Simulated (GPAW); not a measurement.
# 1T-SnBr2 monolayer: work function by functional and basis, part 2 of 2

How far do functional and basis move the work function of 1T-SnBr2 monolayer? Where a layer proves gapped, the work function hangs on where the smearing puts the Fermi level, and the band edges take its place.

GPAW 26.7.0; GPAW, PAW setups; layer in a repeated cell with vacuum, relaxation of atoms and in-plane cell (the session's first sound run).

So far, upper work function (eV): step 3 (plane waves, PBE) 5.35; step 4 (RPBE) 5.14; step 5 (LDA) 5.68.

**6. Self-consistent run: xc = "vdW-DF2"**

Level of this step: GPAW, PAW setups; slab in vacuum (GPAW).

The same geometry under vdW-DF2, to see how far the functional moves the levels against the vacuum (the van der Waals functionals take revPBE setups).

Input file run.py:

```python
import json
import numpy as np
from ase import Atoms
from gpaw import GPAW, PW

slab = Atoms(
    ['Br', 'Sn', 'Br'],
    positions=[
        [2.19742, 1.26868, 9.00000],
        [0.00000, -0.00000, 10.65738],
        [0.00000, 2.53736, 12.31475]],
    cell=[[4.39483, 0.0, 0.0], [-2.19742, 3.80604, 0.0], [0.0, 0.0, 21.3148]],
    pbc=[True, True, False])

slab.calc = GPAW(mode=PW(400), xc='vdW-DF2', kpts={'size': (9, 9, 1), 'gamma': True},
                 occupations={'name': 'fermi-dirac', 'width': 0.05}, nbands='200%',
                 convergence={'density': 1e-05}, maxiter=200,
                 poissonsolver={'dipolelayer': 'xy'},
                 symmetry={'tolerance': 1e-3}, txt='slab.txt')
result = {}
energy = slab.get_potential_energy()
fermi = slab.calc.get_fermi_level()
v = slab.calc.get_electrostatic_potential().mean((0, 1)) - fermi
n = slab.calc.get_pseudo_density().mean((0, 1))
L = slab.cell[2, 2]
z = np.arange(len(v)) * L / len(v)
low, high = slab.positions[:, 2].min(), slab.positions[:, 2].max()
below, above = np.interp([low - 6.8, high + 6.8], z, v)
slopes = [np.interp(x, z, np.gradient(v, z)) for x in (low - 6.8, high + 6.8)]
eps = np.array([[slab.calc.get_eigenvalues(k, s) for k in range(len(slab.calc.get_ibz_k_points()))]
                for s in range(slab.calc.get_number_of_spins())]) - fermi
top, bottom = eps[eps < 0].max(), eps[eps > 0].min()
dipole = slab.get_dipole_moment()[2]
print(f'energy {energy:.4f} eV, Fermi level {fermi:.4f} eV, dipole {dipole:.5f} e A')
print(f'potential 6.8 A off the faces, from the Fermi level: lower {below:.4f} eV, upper {above:.4f} eV')
print(f'slope of the potential there: lower {slopes[0]:.5f}, upper {slopes[1]:.5f} eV/A')
print(f'nearest levels on the mesh: {top:.4f} and {bottom:.4f} eV')
print('magnetic moment', round(slab.get_magnetic_moment(), 3))
result.update(energy=energy, fermi=fermi, dipole=dipole, below=below, above=above, slopes=slopes, edges=[top, bottom],
              z=z.tolist(), v=v.tolist(), n=n.tolist(), positions=slab.positions.tolist(),
              forces=slab.get_forces(apply_constraint=False).tolist(), moments=slab.get_magnetic_moments().tolist())
json.dump(result, open('result.json', 'w'))
```

Launch:

```
OMP_NUM_THREADS=1 OPENBLAS_NUM_THREADS=1 python run.py
```

Log:

```text
energy -245.5292 eV, Fermi level -3.2468 eV, dipole -0.00065 e A
potential 6.8 A off the faces, from the Fermi level: lower 5.6927 eV, upper 5.6984 eV
slope of the potential there: lower -0.00004, upper 0.00004 eV/A
nearest levels on the mesh: -1.2074 and 0.9455 eV
magnetic moment 0.0
```

Run time: 52 s. Hardware: 1 thread of Arm Neoverse V1, shared host; peak memory 0.46 GiB.

Numbers from this step:

```yaml
dipole_along_the_normal: -6.46e-4 e·Å
levels_nearest_the_fermi_level_on_the_mesh: -1.207, 0.9455 eV from the Fermi level
upper_work_function: 5.698 eV
lower_work_function: 5.693 eV
upper_ionisation_energy: 6.906 eV
```

Electrostatic potential energy of an electron (without an applied field's), less the Fermi level, planar mean against z:

| z (Å) | electrostatic potential energy of an electron (without an applied field's), less the Fermi level, planar mean (eV) |
| --- | --- |
| 0.0 | 5.70 |
| 0.5 | 5.69 |
| 1.0 | 5.69 |
| 1.5 | 5.69 |
| 2.0 | 5.69 |
| 2.5 | 5.69 |
| 3.0 | 5.69 |
| 3.5 | 5.69 |
| 4.0 | 5.69 |
| 4.5 | 5.69 |
| 5.0 | 5.69 |
| 5.5 | 5.69 |
| 6.0 | 5.69 |
| 6.5 | 5.68 |
| 7.0 | 5.62 |
| 7.5 | 5.35 |
| 8.0 | 4.12 |
| 8.5 | -0.912 |
| 9.0 | -7.96 |
| 9.5 | -3.24 |
| 10.0 | -2.98 |
| 10.5 | -9.70 |
| 11.0 | -7.27 |
| 11.5 | -1.86 |
| 12.0 | -5.57 |
| 12.5 | -6.38 |
| 13.0 | 1.72 |
| 13.5 | 4.80 |
| 14.0 | 5.50 |
| 14.5 | 5.66 |
| 15.0 | 5.69 |
| 15.5 | 5.70 |
| 16.0 | 5.70 |
| 16.5 | 5.70 |
| 17.0 | 5.70 |
| 17.5 | 5.70 |
| 18.0 | 5.70 |
| 18.5 | 5.70 |
| 19.0 | 5.70 |
| 19.5 | 5.70 |
| 20.0 | 5.70 |
| 20.5 | 5.70 |
| 21.0 | 5.70 |

The highest filled level lies 1.21 eV under the Fermi level, so the ionisation energy from the upper face is 5.698 + 1.21 = 6.906 eV, against 6.511 eV in the base run.

**7. Self-consistent run: xc = "revPBE"**

The same geometry under revPBE, to see how far the functional moves the levels against the vacuum.

run.py, as its differences from that of step 6:

```diff
@@ -14,3 +14,3 @@
 
-slab.calc = GPAW(mode=PW(400), xc='vdW-DF2', kpts={'size': (9, 9, 1), 'gamma': True},
+slab.calc = GPAW(mode=PW(400), xc='revPBE', kpts={'size': (9, 9, 1), 'gamma': True},
                  occupations={'name': 'fermi-dirac', 'width': 0.05}, nbands='200%',
```

Log:

```text
energy -8.8704 eV, Fermi level -2.7693 eV, dipole -0.00065 e A
potential 6.8 A off the faces, from the Fermi level: lower 5.1353 eV, upper 5.1411 eV
slope of the potential there: lower -0.00003, upper 0.00003 eV/A
nearest levels on the mesh: -1.2793 and 0.9661 eV
magnetic moment 0.0
```

It took 41 s on 1 thread; peak memory 0.24 GiB.

Numbers from this step:

```yaml
dipole_along_the_normal: -6.47e-4 e·Å
levels_nearest_the_fermi_level_on_the_mesh: -1.279, 0.9661 eV from the Fermi level
upper_work_function: 5.141 eV
lower_work_function: 5.135 eV
upper_ionisation_energy: 6.420 eV
```

The highest filled level lies 1.28 eV under the Fermi level, so the ionisation energy from the upper face is 5.141 + 1.28 = 6.420 eV, against 6.511 eV in the base run.

**8. OptPBE vdW: xc = "optPBE-vdW"**

The same geometry under optPBE-vdW, to see how far the functional moves the levels against the vacuum (the van der Waals functionals take revPBE setups).

run.py, as its differences from that of step 7:

```diff
@@ -14,3 +14,3 @@
 
-slab.calc = GPAW(mode=PW(400), xc='revPBE', kpts={'size': (9, 9, 1), 'gamma': True},
+slab.calc = GPAW(mode=PW(400), xc='optPBE-vdW', kpts={'size': (9, 9, 1), 'gamma': True},
                  occupations={'name': 'fermi-dirac', 'width': 0.05}, nbands='200%',
```

Log:

```text
energy -48.7060 eV, Fermi level -3.0731 eV, dipole -0.00065 e A
potential 6.8 A off the faces, from the Fermi level: lower 5.4817 eV, upper 5.4875 eV
slope of the potential there: lower -0.00003, upper 0.00003 eV/A
nearest levels on the mesh: -1.2406 and 0.9727 eV
magnetic moment 0.0
```

It took 52 s on 1 thread; peak memory 0.46 GiB.

This step gave:

```yaml
levels_nearest_the_fermi_level_on_the_mesh: -1.241, 0.9727 eV from the Fermi level
upper_work_function: 5.487 eV
lower_work_function: 5.482 eV
upper_ionisation_energy: 6.728 eV
```

The highest filled level lies 1.24 eV under the Fermi level, so the ionisation energy from the upper face is 5.487 + 1.24 = 6.728 eV, against 6.511 eV in the base run.

**9. Real-space grid: mode = "fd"**

A real-space grid is a second complete basis, so it checks the plane-wave result.

run.py, as its differences from that of step 8:

```diff
@@ -3,3 +3,3 @@
 from ase import Atoms
-from gpaw import GPAW, PW
+from gpaw import GPAW
 
@@ -14,3 +14,3 @@
 
-slab.calc = GPAW(mode=PW(400), xc='optPBE-vdW', kpts={'size': (9, 9, 1), 'gamma': True},
+slab.calc = GPAW(mode='fd', h=0.18, xc='PBE', kpts={'size': (9, 9, 1), 'gamma': True},
                  occupations={'name': 'fermi-dirac', 'width': 0.05}, nbands='200%',
```

Log:

```text
energy -9.6687 eV, Fermi level -5.3316 eV, dipole -0.00063 e A
potential 6.8 A off the faces, from the Fermi level: lower 5.3287 eV, upper 5.3345 eV
slope of the potential there: lower -0.00000, upper 0.00000 eV/A
nearest levels on the mesh: -1.1738 and 0.9804 eV
magnetic moment 0.0
```

Run time: 1.9 min. Hardware: 1 thread; peak memory 0.62 GiB.

Numbers from this step:

```yaml
dipole_along_the_normal: -6.27e-4 e·Å
levels_nearest_the_fermi_level_on_the_mesh: -1.174, 0.9804 eV from the Fermi level
upper_work_function: 5.334 eV
lower_work_function: 5.329 eV
upper_ionisation_energy: 6.508 eV
```

Table of electrostatic potential energy of an electron (without an applied field's), less the Fermi level, planar mean by z:

```
z (Å)  electrostatic potential energy of an electron (without an applied field's), less the Fermi level, planar mean (eV)
    0                                                                                                                5.33
    1                                                                                                                5.33
    2                                                                                                                5.33
    3                                                                                                                5.33
    4                                                                                                                5.33
    5                                                                                                                5.33
    6                                                                                                                5.33
    7                                                                                                                5.27
    8                                                                                                                3.87
    9                                                                                                               -8.10
   10                                                                                                               -2.93
   11                                                                                                               -7.19
   12                                                                                                               -5.62
   13                                                                                                                1.49
   14                                                                                                                5.17
   15                                                                                                                5.33
   16                                                                                                                5.33
   17                                                                                                                5.33
   18                                                                                                                5.33
   19                                                                                                                5.33
   20                                                                                                                5.33
   21                                                                                                                5.33
```

The highest filled level lies 1.17 eV under the Fermi level, so the ionisation energy from the upper face is 5.334 + 1.17 = 6.508 eV, against 6.511 eV in the base run.

**10. Atomic orbitals: mode = "lcao"**

Atom-centred orbitals end a few angstrom from the surface, which tests how much the density's tail matters.

run.py, as its differences from that of step 9:

```diff
@@ -14,4 +14,4 @@
 
-slab.calc = GPAW(mode='fd', h=0.18, xc='PBE', kpts={'size': (9, 9, 1), 'gamma': True},
-                 occupations={'name': 'fermi-dirac', 'width': 0.05}, nbands='200%',
+slab.calc = GPAW(mode='lcao', basis='dzp', h=0.18, xc='PBE', kpts={'size': (9, 9, 1), 'gamma': True},
+                 occupations={'name': 'fermi-dirac', 'width': 0.05}, nbands='120%',
                  convergence={'density': 1e-05}, maxiter=200,
```

Log:

```text
energy -8.7403 eV, Fermi level -5.0252 eV, dipole -0.00063 e A
potential 6.8 A off the faces, from the Fermi level: lower 5.0223 eV, upper 5.0281 eV
slope of the potential there: lower 0.00000, upper 0.00000 eV/A
nearest levels on the mesh: -1.2049 and 0.9615 eV
magnetic moment 0.0
```

Run time: 15 s. Hardware: 1 thread; peak memory 0.28 GiB.

This step gave:

```yaml
levels_nearest_the_fermi_level_on_the_mesh: -1.205, 0.9615 eV from the Fermi level
upper_work_function: 5.028 eV
lower_work_function: 5.022 eV
upper_ionisation_energy: 6.233 eV
```

The electrostatic potential energy of an electron (without an applied field's), less the Fermi level, planar mean by z:

```csv
z (Å),"electrostatic potential energy of an electron (without an applied field's), less the Fermi level, planar mean (eV)"
0,5.03
1,5.02
2,5.02
3,5.02
4,5.02
5,5.02
6,5.02
7,5.00
8,3.74
9,-8.21
10,-3.11
11,-7.37
12,-5.74
13,1.38
14,4.94
15,5.03
16,5.03
17,5.03
18,5.03
19,5.03
20,5.03
21,5.03
```

The highest filled level lies 1.20 eV under the Fermi level, so the ionisation energy from the upper face is 5.028 + 1.20 = 6.233 eV, against 6.511 eV in the base run.

**11. The ladder**

Times are for 1 thread of Arm Neoverse V1, shared host. The series side by side:

```
no.         run  upper ionisation energy (eV)     time  memory (GiB)
  1          pw                         6.511     39 s          0.24
  2        RPBE                         6.426     41 s          0.24
  3         LDA                         6.767     36 s          0.23
  4     vdW DF2                         6.906     52 s          0.46
  5      revPBE                         6.420     41 s          0.24
  6  optPBE vdW                         6.728     52 s          0.46
  7          fd                         6.508  1.9 min          0.62
  8        lcao                         6.233     15 s          0.28
```

**12. Side by side**

Results and costs are gathered.

This step: comparison of work functions, dipole and cost (GPAW 26.7.0).

Ladder, by row:

```
      step  code  work function, upper (eV)  work function, lower (eV)  dipole (e Å)  wall time (s)  peak memory (GiB)  threads
        pw  GPAW                      5.345                       5.34      -6.47e-4          38.83               0.24        1
      RPBE  GPAW                      5.137                      5.131      -6.47e-4          41.18               0.24        1
       LDA  GPAW                      5.682                      5.676      -6.47e-4          35.56               0.23        1
   vdW-DF2  GPAW                      5.698                      5.693      -6.46e-4          51.83               0.46        1
    revPBE  GPAW                      5.141                      5.135      -6.47e-4           41.2               0.24        1
optPBE-vdW  GPAW                      5.487                      5.482      -6.47e-4          51.96               0.46        1
        fd  GPAW                      5.334                      5.329      -6.27e-4            116               0.62        1
      lcao  GPAW                      5.028                      5.022      -6.27e-4          15.24               0.28        1
```

**13. A changed run**

One more run, with changed settings.

This step: GPAW, PAW setups; slab in vacuum (GPAW 26.7.0).

run.py, as its differences from that of step 10:

```diff
@@ -3,3 +3,4 @@
 from ase import Atoms
-from gpaw import GPAW
+from gpaw import GPAW, PW
+from gpaw.external import ConstantElectricField
 
@@ -14,6 +15,7 @@
 
-slab.calc = GPAW(mode='lcao', basis='dzp', h=0.18, xc='PBE', kpts={'size': (9, 9, 1), 'gamma': True},
-                 occupations={'name': 'fermi-dirac', 'width': 0.05}, nbands='120%',
-                 convergence={'density': 1e-05}, maxiter=200,
+slab.calc = GPAW(mode=PW(400), xc='PBE', kpts={'size': (9, 9, 1), 'gamma': True},
+                 occupations={'name': 'fermi-dirac', 'width': 0.05}, nbands='200%',
+                 convergence={'density': 1e-05}, maxiter=100,
                  poissonsolver={'dipolelayer': 'xy'},
+                 external=ConstantElectricField(3.0, [0, 0, 1]),
                  symmetry={'tolerance': 1e-3}, txt='slab.txt')
```

Log:

```text
energy -12.8727 eV, Fermi level -7.7839 eV, dipole 2.74230 e A
potential 6.8 A off the faces, from the Fermi level: lower 27.4925 eV, upper -0.3546 eV
slope of the potential there: lower -1.87239, upper 0.02905 eV/A
nearest levels on the mesh: -0.0027 and 0.0416 eV
magnetic moment 0.0
```

Elapsed: 4 min, on 1 thread; peak memory 0.38 GiB.

The run finished. A setting was moved off its sound value on purpose, so it serves as a test and not as the result.

The fault put into the input: a field far too strong (field = 3.0).

Side by side:

```csv
quantity,this run,sound run,difference
dipole along the normal (e·Å),2.7423,-6.471e-4,2.74
```

One result that differs is the dipole along the normal, 2.74 e·Å against -6.5e-4 e·Å.

**14. Outcome**

- work function, upper and lower face (Fermi level placed in the gap by the smearing): 5.345 and 5.340 eV
- ionisation energy from the upper face (highest filled level on the mesh): 6.51 eV
- electron affinity from the upper face (lowest empty Kohn-Sham level on the mesh): 4.35 eV
- dipole along the normal: -6.5e-4 e Å

**Reading.** With plane waves and PBE the ionisation energy from the upper face is 6.51 eV and the Kohn-Sham electron affinity 4.35 eV. The levels nearest the Fermi level on the mesh lie 2.16 eV apart, so the slab is gapped there: the smearing puts the Fermi level inside the gap, and from either face the ionisation energy is the work function plus 1.2 eV. Both are Kohn-Sham levels on the mesh, and semilocal gaps are too small, so the affinity tends to come out too large and the ionisation energy too small. Work functions of a gapped slab move with the place of the Fermi level in the gap; over the runs without a planted fault the highest filled level on the mesh lies 6.23 (lcao) to 6.91 eV (vdW-DF2) under the upper vacuum level. The starting lattice was a guess from atomic radii; the relaxation moved it by 24 %. The small printed dipole stands for a step of 7.0 meV from the lower to the upper face, and the probes find 5.8 meV; values this small are near the numerical noise of both. The layer's cell and atoms come from the relaxation; spin-orbit coupling and temperature are left out.

[Logs are printed without paths, hosts, clocks, repeated set-up lines and the standing remarks that a program may print on its own settings, such as how far it seeks lower states.]

[Hosts, paths, dates, database ids (printed as entryN), source tags and the programs' standing remarks are cut or masked in the printed files.]
